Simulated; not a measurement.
# Series on C(111) slab, H on the bottom face, by atomic planes

How do forces, charges and cost change as the structure grows and the share of atoms at its surface or edge shifts?

Computed with an electronic-structure code: Kohn-Sham DFT, PBEsol, PAW (set soft_2). Every run is a single point, with the atoms held where the recipe put them (cutoff of the plane-wave runs 420 eV, gaussian smearing of 0.05 eV).

First member: diamond-structure C (a = 3.567 Å), (111) slab of 4 atomic planes, 3 x 3 surface cells, H on the broken bonds of the bottom face, 12 Å of vacuum; displaced by a Gaussian of 0.02 Å.

Last member: diamond-structure C (a = 3.567 Å), (111) slab of 28 atomic planes, 3 x 3 surface cells, H on the broken bonds of the bottom face, 12 Å of vacuum; displaced by a Gaussian of 0.02 Å.

The members:

| atomic planes | reduced formula | atoms | valence electrons | k-mesh | basis |
| --- | --- | --- | --- | --- | --- |
| 4 | HC4 | 45 | 153 | 1×1×1 | plane waves |
| 6 | HC6 | 63 | 225 | 1×1×1 | plane waves |
| 8 | HC8 | 81 | 297 | 1×1×1 | plane waves |
| 10 | HC10 | 99 | 369 | 1×1×1 | plane waves |
| 12 | HC12 | 117 | 441 | 1×1×1 | plane waves |
| 16 | HC16 | 153 | 585 | 1×1×1 | plane waves |
| 20 | HC20 | 189 | 729 | 1×1×1 | plane waves |
| 28 | HC28 | 261 | 1017 | 1×1×1 | plane waves |

The input of the first member, without its atom lines; other members have their own cell and atoms, and may differ in mesh, basis and outputs:

```yaml
crystal:
  lattice:
    - [7.56675, 0.0, 0.0]
    - [-3.78337, 6.553, 0.0]
    - [0.0, 0.0, 15.66426]
  atoms:
    [... 45 lines ...]
kpoints:
  mp_grid: { grid: [1, 1, 1] }
hamiltonian:
  xc: pbesol
scf:
  occupations: { method: gaussian, width: 0.05 }
output:
  forces: true
  populations: true
  dos:
    method: { smearing: { sigma: 0.1 } }
    de: 0.1
    projected:
      site_lists:
        C: [C]
        H: [H]
        slab: [0, 1, 2, 3, 4, 5, 6, 7, 8, 9, 10, 11, 12, 13, 14, 15, 16, 17, 18, 19, 20, 21, 22, 23, 24, 25, 26, 27, 28, 29, 30, 31, 32, 33, 34, 35]
        hydrogen: [36, 37, 38, 39, 40, 41, 42, 43, 44]
  eigenvalues: true
  write_density: true
  write_potential: true
  volumetric_format: npy
```

**Question.** How do the results, the time and the memory go along the series?

Results; charges are mean Löwdin charges in e:

```csv
atomic planes,r.m.s. force (eV/Å),q(C),q(H)
4,1.86,-0.01,+0.16
6,1.67,-0.01,+0.17
8,1.55,-0.00,+0.16
10,1.46,+0.00,+0.16
12,1.32,+0.00,+0.16
16,1.37,+0.01,+0.16
20,1.25,+0.01,+0.16
28,1.20,+0.01,+0.16
```

The projection misses up to 0.022 e an atom, so the charges add up to more than the cell's charge. Löwdin charges hang on the projection basis and can even invert the polarity of covalent bonds. Each mean runs over all atoms of an element, whatever their surroundings.

Bonds in each cell, which the recipe sets and DFT didn't move; cutoffs follow each cell's own g(r) within set bounds (mean length in Å, and neighbours of the second kind about the first):

| atomic planes | C-C length | C-C count | C-H length | C-H count |
| --- | --- | --- | --- | --- |
| 4 | 1.543 | 3.50 | 1.087 | 0.25 |
| 6 | 1.545 | 3.67 | 1.084 | 0.17 |
| 8 | 1.544 | 3.75 | 1.100 | 0.12 |
| 10 | 1.545 | 3.80 | 1.095 | 0.10 |
| 12 | 1.544 | 3.83 | 1.101 | 0.08 |
| 16 | 1.544 | 3.88 | 1.094 | 0.06 |
| 20 | 1.545 | 3.90 | 1.113 | 0.05 |
| 28 | 1.545 | 3.93 | 1.091 | 0.04 |

Cost on 8 threads of Intel Xeon Platinum 8259CL at 2.50GHz (Skylake/Cascade Lake), shared host:

| atomic planes | atoms | basis | k-mesh | SCF cycles | time | host memory (GiB) | Δ force from the first basis (meV/Å) |
| --- | --- | --- | --- | --- | --- | --- | --- |
| 4 | 45 | plane waves | 1×1×1 | 25 | 7.1 s | 0.78 | - |
| 4 | 45 | support functions | 1×1×1 | 27 | 59 s | 1.6 | 3.6 |
| 6 | 63 | plane waves | 1×1×1 | 27 | 10 s | 0.92 | - |
| 6 | 63 | support functions | 1×1×1 | 29 | 89 s | 2.1 | 2.9 |
| 8 | 81 | plane waves | 1×1×1 | 27 | 14 s | 1.1 | - |
| 8 | 81 | support functions | 1×1×1 | 27 | 85 s | 2.4 | 2.5 |
| 10 | 99 | plane waves | 1×1×1 | 32 | 17 s | 1.3 | - |
| 10 | 99 | support functions | 1×1×1 | 39 | 2.5 min | 2.7 | 2.1 |
| 12 | 117 | plane waves | 1×1×1 | 31 | 17 s | 1.5 | - |
| 12 | 117 | support functions | 1×1×1 | 35 | 2.4 min | 3.0 | 2.1 |
| 16 | 153 | plane waves | 1×1×1 | 43 | 45 s | 2.1 | - |
| 16 | 153 | support functions | 1×1×1 | 39 | 3.3 min | 3.8 | 1.7 |
| 20 | 189 | plane waves | 1×1×1 | 40 | 43 s | 2.6 | - |
| 20 | 189 | support functions | 1×1×1 | 38 | 3.7 min | 4.4 | 2.0 |
| 28 | 261 | plane waves | 1×1×1 | 39 | 76 s | 3.9 | - |
| 28 | 261 | support functions | 1×1×1 | 34 | 5 min | 5.7 | 1.7 |

Times include the outputs that each run asked for, on hosts shared with other jobs.

What the series shows: Support functions take 4.0 to 8.9 times the wall time of plane waves (the times hold unlike extra outputs; shared hosts, so rough). The r.m.s. force lies between 1.2 and 1.9 eV/Å, falling overall but not at every step. The composition changes with the cut, as the formulas show, and that bears on charges and levels too. All of the 8 members have partly filled levels at the Fermi energy, as cut bonds or an unbalanced electron count at the surface can give; spin polarisation, left out here, could split them.

Caveats: The runs have no spin polarisation, so any moments at edges, vacancies or dangling bonds can't form in them. Beside vacuum, support functions can miss their usual error bounds without a warning. The electron count is odd and the run has no spin polarisation, so levels at the top are partly filled by construction. Some meshes are too coarse along the periodic directions to show band edges or a metallic band. Slabs that bear a dipole have periodic images along the normal, so a spurious field crosses the vacuum. The random displacements of the recipe add to the forces of every member.

[Logs are printed without paths, hosts, clocks, repeated set-up lines and the standing remarks that a program may print on its own settings, such as how far it seeks lower states.]

[Hosts, paths, dates, database ids (printed as entryN), source tags and the programs' standing remarks are cut or masked in the printed files.]
